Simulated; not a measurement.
# A ladder of settings on twisted h-ZnO/Janus MoSSe double bilayer, 38.21° (70 atoms), part 3 of 3

Aim: see how far forces, energy and gap of twisted h-ZnO/Janus MoSSe double bilayer, 38.21° (70 atoms) move when the settings change, and what each change costs.

Kohn-Sham DFT, PBE+D3(BJ), PAW (set soft_2), plane waves.

The cell: 14 Zn, 14 O, 14 Mo, 14 S and 14 Se. Only the Γ point is sampled, in a cell whose shortest periodic width is 7 Å.

So far. Step 5 (Functional r2SCAN+D3(BJ) (500 eV)): Forces differ from the reference by 69 meV/Å r.m.s., 36 % of their size; the gap by +0.20 eV. It took 1.7 min and 15 cycles; the reference's time can't be set against it, since the two runs asked for unlike analyses. Step 6 (Dispersion D4): Forces differ from the reference by 8.4 meV/Å r.m.s., 4.4 % of their size.

**8. The reference in detail**

The comparisons rest on this run, so its electronic structure is set out here.

Length of the force by element:

| element | coordination | atoms | mean length of the force (eV/Å) | spread | least | most |
| --- | --- | --- | --- | --- | --- | --- |
| Mo | all | 14 | 0.435 | 0.137 | 0.220 | 0.696 |
| O | all | 14 | 0.305 | 0.195 | 0.0771 | 0.779 |
| S | all | 14 | 0.238 | 0.123 | 0.0272 | 0.474 |
| Se | all | 14 | 0.205 | 0.0896 | 0.0653 | 0.351 |
| Zn | all | 14 | 0.265 | 0.0927 | 0.102 | 0.430 |

Intrinsic-atomic-orbital charges by element:

| element | coordination | atoms | mean charge (e) | spread | least | most |
| --- | --- | --- | --- | --- | --- | --- |
| Mo | all | 14 | 0.221 | 0.0037 | 0.213 | 0.226 |
| O | all | 14 | -1.44 | 0.0053 | -1.44 | -1.43 |
| S | all | 14 | -0.135 | 0.0067 | -0.147 | -0.121 |
| Se | all | 14 | -0.0867 | 0.005 | -0.0949 | -0.0777 |
| Zn | all | 14 | 1.44 | 0.0071 | 1.43 | 1.45 |

By region:

| region | atoms | mean length of the force (eV/Å) | net charge (e) |
| --- | --- | --- | --- |
| layer 1 | 14 | 0.287 | 0.02 |
| layer 2 | 14 | 0.284 | -0.01 |
| layer 3 | 21 | 0.306 | -0.02 |
| layer 4 | 21 | 0.28 | 0.01 |

Density of states as counts of states in windows of 1 eV (from the Fermi level), total and the larger projections:

| from (eV) | to (eV) | total | Zn d | Mo d | layer 1 | S p | O p | Se p |
| --- | --- | --- | --- | --- | --- | --- | --- | --- |
| -10 | -7 | 0.0 | 0.0 | 0.0 | 0.0 | 0.0 | 0.0 | 0.0 |
| -7 | -6 | 34.2 | 19.1 | 0.6 | 16.0 | 0.6 | 11.4 | 0.6 |
| -6 | -5 | 122.0 | 80.6 | 9.6 | 44.5 | 9.0 | 9.5 | 10.1 |
| -5 | -4 | 49.6 | 15.9 | 8.4 | 9.4 | 10.9 | 0.3 | 10.6 |
| -4 | -3 | 63.8 | 11.3 | 12.6 | 12.6 | 13.8 | 10.2 | 9.2 |
| -3 | -2 | 66.0 | 6.6 | 11.2 | 12.7 | 12.4 | 18.8 | 13.8 |
| -2 | -1 | 60.2 | 2.6 | 15.5 | 11.6 | 9.0 | 20.2 | 10.9 |
| -1 | 0 | 22.9 | 2.3 | 9.5 | 3.9 | 3.0 | 5.6 | 2.0 |
| 0 | 1 | 1.7 | 0.0 | 0.8 | 0.2 | 0.3 | 0.0 | 0.2 |
| 1 | 2 | 38.0 | 0.0 | 24.0 | 0.9 | 3.9 | 0.2 | 6.1 |
| 2 | 3 | 48.2 | 0.0 | 25.2 | 0.8 | 10.0 | 0.1 | 8.0 |
| 3 | 4 | 20.5 | 0.0 | 9.2 | 0.0 | 4.3 | 0.1 | 5.1 |
| 4 | 5 | 22.8 | 0.2 | 4.0 | 5.1 | 1.9 | 2.1 | 2.0 |

With fixed occupations the program's Fermi level is the highest filled level; weight inside the gap is the broadening of levels at its edges.

Between -26 and -10 eV lie 84 more states.

The stored curve holds about 504 of the 756 electrons; the rest, give or take the few that broadening carries across the Fermi level, lie in deeper levels below its range.

The levels nearest the highest filled one (over half full), pooled over k-points and spins:

| level less the highest filled one (eV) | occupation |
| --- | --- |
| -0.545 | 2 |
| -0.319 | 2 |
| -0.288 | 2 |
| -0.266 | 2 |
| -0.261 | 2 |
| 0 | 2 |
| 1.09 | 0 |
| 1.18 | 0 |
| 1.19 | 0 |
| 1.20 | 0 |
| 1.22 | 0 |
| 1.24 | 0 |

Planar average of the electrostatic potential energy along the normal, with the Fermi level as zero, after a running mean with a triangular window 4 Å wide at its base:

| height (Å) | potential energy (eV) |
| --- | --- |
| 0.0 | 5.34 |
| 0.9 | 5.24 |
| 1.6 | 5.15 |
| 2.4 | 5.04 |
| 3.3 | 4.78 |
| 4.0 | 3.48 |
| 4.9 | -0.09 |
| 5.7 | -3.35 |
| 6.5 | -2.90 |
| 7.3 | -0.27 |
| 8.2 | -0.44 |
| 9.0 | -3.15 |
| 9.8 | -3.31 |
| 10.6 | -0.61 |
| 11.5 | 0.58 |
| 12.2 | -1.34 |
| 13.1 | -5.67 |
| 13.9 | -9.38 |
| 14.7 | -10.85 |
| 15.5 | -8.79 |
| 16.4 | -4.25 |
| 17.1 | -0.37 |
| 18.0 | 1.10 |
| 18.8 | -0.92 |
| 19.5 | -4.47 |
| 20.4 | -8.37 |
| 21.3 | -10.32 |
| 22.1 | -8.19 |
| 22.8 | -4.44 |
| 23.7 | 0.83 |
| 24.6 | 4.19 |
| 25.3 | 5.44 |
| 26.1 | 5.62 |
| 27.0 | 5.54 |
| 27.7 | 5.46 |
| 28.6 | 5.36 |

Electrostatic potential energy in the cb plane at fractional x = 0.093, with atoms of O and Zn and Mo and S and Se within 0.2 Å of it. With pseudopotentials it is smooth inside the atoms' cores, unlike the true potential.

Values in eV, 12 rows by 16 columns, each cell a mean:
```
 -7  -4  -6  -1   6   9   7   4 -10   0   8  10  10  10  10  10
  0   4   4   3   7   8  -6  -7  -3  -5  -6   9  10  10  10  10
  6   5   5   7   9   7 -11 -11   4 -13 -23   8  10  10  10  10
 -4   3   3   0   6   8  -2  -4  -8  -3  -1   9  10  10  10  10
 -9  -4  -1 -29  -5   9   8  -4 -33 -15   8  10  10  10  10  10
-10  -4  -2 -29  -5   9   8  -3 -33 -14   8  10  10  10  10  10
 -2 -13 -19   0   7   9   8   5  -4   3   8  10  10  10  10  10
  5 -25 -32   2   9   9   8   7   7   8   9  10  10  10  10  10
  4 -14 -20   4   8   9   5   5   4   5   7  10  10  10  10  10
  4   4   4   5   8   8  -9  -9   1  -6 -11   8  10  10  10  10
  6   3   2   7   8   8 -10 -10   4  -7 -15   8  10  10  10  10
  3  -6 -11   4   8   9   3   2   2   3   5   9  10  10  10  10
```
Columns run along c (16.0 Å, from fractional 0.44 to 1.00 of the cell; values clipped at the 3rd and 97th percentile), rows up along b (8.6 Å). Atoms in or near the plane, at fractional coordinates: Mo at (0.51, 0.35), S at (0.56, 0.58), Se at (0.45, 0.58), Mo at (0.74, 0.58).

Valence density in the cb plane at fractional x = 0.093, with atoms of O and Zn and Mo and S and Se within 0.2 Å of it. It is the smooth field of the valence electrons, not physical close to the nuclei.

Ten steps, logarithmic in the rise over the least value, from '0' (0 e/Å³) to '9' (32 e/Å³), each cell a mean:
```
00000000000000011100000011210000011222222222
00000000000000012210000000100000011222111112
00000000000000135421000000000000001111111111
00000000000000147631000000000000000111000001
00000000000000135521000000000000000000000000
00000000000000122210000000100000000000011100
00000000000000123310000012321000001111111111
00000000000000145531000136752000012332111122
00000000000000256641000148962000125774211123
00000000000000145531000136752000126995211123
00000000000000123210000012321000125774211123
00000000000000001100000012221000012332211222
00000000000000000000000024431000001111234322
00000000000000000000000124542000000011356541
00000000000000000000000024431000000011466642
00000000000000001100000012221000000011356531
00000000000000011110000001110000000111234321
00000000000000012210000000100000000111111111
00000000000000012210000000000000000111111111
00000000000000012110000001110000000000001000
00000000000000001100000012210000000000111110
00000000000000000000000012321000000111122211
00000000000000001000000012321000001111223221
```
Columns run along c (16.0 Å, from fractional 0.00 to 0.56 of the cell), rows up along b (8.6 Å). Atoms in or near the plane, at fractional coordinates: O at (0.21, 0.62), Zn at (0.33, 0.62), Mo at (0.51, 0.35), Se at (0.45, 0.58).

Mean intrinsic-atomic-orbital charges: Mo +0.22, O -1.44, S -0.13, Se -0.09, Zn +1.44 e. The largest share in the top eV of filled states is Mo d (42 % of the projected weight), and in the lowest eV of empty states Mo d (65 % of the projected weight). The potential slopes across the vacuum by 0.12 eV/Å: the slab bears a dipole, and with periodic images along the normal there is no flat vacuum level to read.

**9. Structure statistics**

Bonds and neighbours are counted at the geometry of the runs.

Normalised to the volume that the atoms fill. g(r), total and by pair (bins of 0.2 Å):

| r (Å) | total | Mo-Mo | Mo-O | Mo-S | Mo-Se | Mo-Zn | O-O |
| --- | --- | --- | --- | --- | --- | --- | --- |
| 1.80 | 2.17 | 0.00 | 0.00 | 0.00 | 0.00 | 0.00 | 0.00 |
| 2.00 | 0.16 | 0.00 | 0.00 | 0.00 | 0.00 | 0.00 | 0.00 |
| 2.20 | 0.00 | 0.00 | 0.00 | 0.00 | 0.00 | 0.00 | 0.00 |
| 2.40 | 1.40 | 0.00 | 0.00 | 17.46 | 0.00 | 0.00 | 0.00 |
| 2.60 | 1.28 | 0.00 | 0.00 | 0.00 | 16.05 | 0.00 | 0.00 |
| 2.80 | 0.00 | 0.00 | 0.00 | 0.00 | 0.00 | 0.00 | 0.00 |
| 3.00 | 0.00 | 0.00 | 0.00 | 0.00 | 0.00 | 0.00 | 0.00 |
| 3.20 | 4.12 | 19.40 | 0.00 | 0.00 | 0.00 | 0.00 | 18.90 |
| 3.40 | 0.17 | 0.00 | 0.00 | 0.00 | 0.00 | 0.00 | 0.44 |
| 3.60 | 0.09 | 0.00 | 0.00 | 0.00 | 0.00 | 0.00 | 0.00 |
| 3.80 | 1.05 | 0.00 | 0.00 | 0.00 | 0.00 | 0.00 | 1.63 |
| 4.00 | 1.28 | 0.00 | 0.00 | 6.25 | 0.00 | 0.00 | 5.10 |
| 4.20 | 0.59 | 0.00 | 0.00 | 0.00 | 6.05 | 0.00 | 0.00 |
| 4.40 | 0.06 | 0.00 | 0.00 | 0.00 | 0.00 | 0.00 | 0.00 |
| 4.60 | 0.87 | 0.00 | 0.00 | 0.00 | 0.00 | 0.00 | 0.00 |
| 4.80 | 0.46 | 0.00 | 0.00 | 0.00 | 0.00 | 0.00 | 0.00 |
| 5.00 | 1.34 | 0.00 | 0.00 | 0.67 | 0.00 | 0.00 | 3.04 |
| 5.20 | 1.53 | 0.00 | 0.35 | 7.59 | 9.30 | 0.27 | 0.93 |
| 5.40 | 0.16 | 0.00 | 0.42 | 0.00 | 0.00 | 0.42 | 0.00 |
| 5.60 | 1.42 | 6.45 | 0.39 | 0.00 | 0.00 | 0.47 | 6.46 |
| 5.80 | 0.15 | 0.00 | 0.43 | 0.00 | 0.00 | 0.36 | 0.00 |
| 6.00 | 1.23 | 0.00 | 0.34 | 2.83 | 0.00 | 0.41 | 5.65 |
| 6.20 | 0.23 | 0.00 | 0.32 | 0.00 | 1.34 | 0.44 | 0.00 |
| 6.40 | 0.62 | 1.28 | 0.53 | 0.00 | 0.00 | 0.24 | 1.05 |
| 6.60 | 1.18 | 3.56 | 0.23 | 0.00 | 0.00 | 0.45 | 3.79 |
| 6.80 | 0.77 | 2.19 | 0.27 | 0.00 | 0.00 | 0.26 | 0.00 |
| 7.00 | 1.07 | 0.00 | 0.40 | 4.26 | 6.34 | 0.45 | 0.00 |
| 7.20 | 0.50 | 0.00 | 0.38 | 0.00 | 0.00 | 0.19 | 0.00 |

Bonds by pair of elements; cutoffs follow the first minimum of g(r), held within bounds set by covalent radii, and pairs that aren't listed don't count as bonded:

| pair A-B | cutoff (Å) | bonds | mean length (Å) | spread (Å) | shortest (Å) | B about A | A about B |
| --- | --- | --- | --- | --- | --- | --- | --- |
| Mo-S | 3.03 | 42 | 2.42 | 0.015 | 2.39 | 3 | 3 |
| Mo-Se | 3.21 | 42 | 2.53 | 0.012 | 2.51 | 3 | 3 |
| O-Zn | 2.33 | 42 | 1.88 | 0.014 | 1.85 | 3 | 3 |

How many atoms have how many bonded neighbours:

| element | mean | 3 | 6 |
| --- | --- | --- | --- |
| Mo | 6 | 0 | 14 |
| O | 3 | 14 | 0 |
| S | 3 | 14 | 0 |
| Se | 3 | 14 | 0 |
| Zn | 3 | 14 | 0 |

First main peaks of g(r), for some of the pairs, lie near 3.26 Å (Mo-Mo), 2.42 Å (Mo-S), 2.53 Å (Mo-Se) and 3.26 Å (O-O). With the cutoffs above, all Mo atoms have 6, all O atoms have 3, all S atoms have 3 and all Se atoms have 3 bonded neighbours.

Local excerpt of 14 atoms (numbers count through the whole input) about O24, picked at random; x, y, z are measured from there.

| atom | x | y | z | distance (Å) | bonds | intrinsic-atomic-orbital charge (e) | Fx | Fy | Fz (eV/Å) |
| --- | --- | --- | --- | --- | --- | --- | --- | --- | --- |
| O24 | 0.00 | 0.00 | 0.00 | 0.00 | 3 | -1.43 | 0.248 | -0.006 | 0.037 |
| Zn23 | -1.22 | 1.41 | 0.00 | 1.87 | 3 | 1.43 | 0.039 | 0.212 | -0.089 |
| Zn21 | -0.59 | -1.78 | 0.00 | 1.88 | 3 | 1.43 | -0.182 | -0.011 | -0.101 |
| Zn27 | 1.85 | 0.35 | 0.00 | 1.88 | 3 | 1.43 | 0.006 | 0.086 | -0.097 |
| O18 | -2.45 | -2.10 | -0.01 | 3.23 | 3 | -1.43 | 0.192 | -0.520 | 0.025 |
| O20 | -3.06 | 1.08 | 0.00 | 3.24 | 3 | -1.43 | -0.243 | -0.223 | 0.043 |
| O26 | -0.59 | 3.20 | 0.01 | 3.25 | 3 | -1.43 | -0.382 | 0.057 | 0.048 |
| O22 | 0.63 | -3.20 | -0.01 | 3.26 | 3 | -1.43 | 0.001 | 0.105 | 0.040 |
| O16 | 2.47 | 2.14 | 0.00 | 3.26 | 3 | -1.43 | 0.163 | -0.077 | 0.047 |
| O28 | 3.10 | -1.05 | 0.01 | 3.27 | 3 | -1.43 | -0.197 | -0.113 | 0.054 |
| Se37 | 0.29 | -0.93 | 3.47 | 3.61 | 3 | -0.09 | 0.029 | -0.321 | 0.022 |
| Zn17 | -3.68 | -0.72 | 0.00 | 3.75 | 3 | 1.43 | 0.025 | 0.388 | -0.125 |
| Zn15 | 1.23 | 3.55 | 0.01 | 3.76 | 3 | 1.43 | 0.265 | 0.324 | -0.099 |
| Zn25 | 2.47 | -2.83 | 0.01 | 3.76 | 3 | 1.43 | 0.238 | -0.068 | -0.061 |

The column of bonds counts only the pairs Mo-S within 3.03 Å, Mo-Se within 3.21 Å, O-Zn within 2.33 Å; other neighbours, such as metal atoms beside each other in a compound, aren't counted, and periodic images can show an atom twice.

**10. Results**

```yaml
free_energy_per_atom: -3043.4905 eV/atom
r_m_s_force_component: 0.1898 eV/Å
spacing_of_highest_filled_and_lowest_empty_level: 1.089 eV
wall_time_of_the_5_dft_runs: 5.7 min
```

In words: Tightening the reference moves its forces by 7.1 % with cutting off the images along the normal, so it isn't converged in the treatment of images. No finished run tests a higher cutoff or a denser k-mesh on its own, so convergence there is open. Among the changes of functional, dispersion, potentials or spin set against this reference, functional BLYP+D3(BJ) moves the forces most, by 139 meV/Å r.m.s. (73 %).

In the run with isolated slab (cell lengthened by the program): the potential stands 5.94 eV above the highest filled level over the upper face and 4.38 eV under the lower one, a reading of the ionisation potential at this level on the run's k-points; the difference is the slab's dipole. In the reference run: the highest filled and lowest empty levels differ by 1.09 eV at Γ alone; the mesh holds the band edges only if they fold onto it, so the gap at this level can be narrower or closed, while semilocal functionals tend to narrow gaps against experiment. With the cutoffs above, all Mo atoms have 6, all O atoms have 3, all S atoms have 3 and all Se atoms have 3 bonded neighbours.

What to keep in mind: The geometry was built by rule, was displaced at random and isn't relaxed at this level: its force components are 0.19 eV/Å r.m.s. The slab bears a dipole and has periodic images along its normal, so a spurious field crosses the vacuum.

Wall times in the study that this comes from, which may hold more runs than are used here (SCF and DOS, ZnMoSeSO, 70 atoms, k-mesh 1×1×1), all on 4 threads of Arm Neoverse V2, shared host:

| level | cutoff | runs | wall time |
| --- | --- | --- | --- |
| PBE+D3(BJ) | 420 eV | 2 | 39 s to 2 min each |
| BLYP+D3(BJ) | 420 eV | 1 | 37 s |
| r2SCAN+D3(BJ) | 500 eV | 1 | 1.7 min |
| PBE+D4 | 420 eV | 1 | 37 s |

[Logs are printed without paths, hosts, clocks, repeated set-up lines and the standing remarks that a program may print on its own settings, such as how far it seeks lower states.]

[Hosts, paths, dates, database ids (printed as entryN), source tags and the programs' standing remarks are cut or masked in the printed files.]
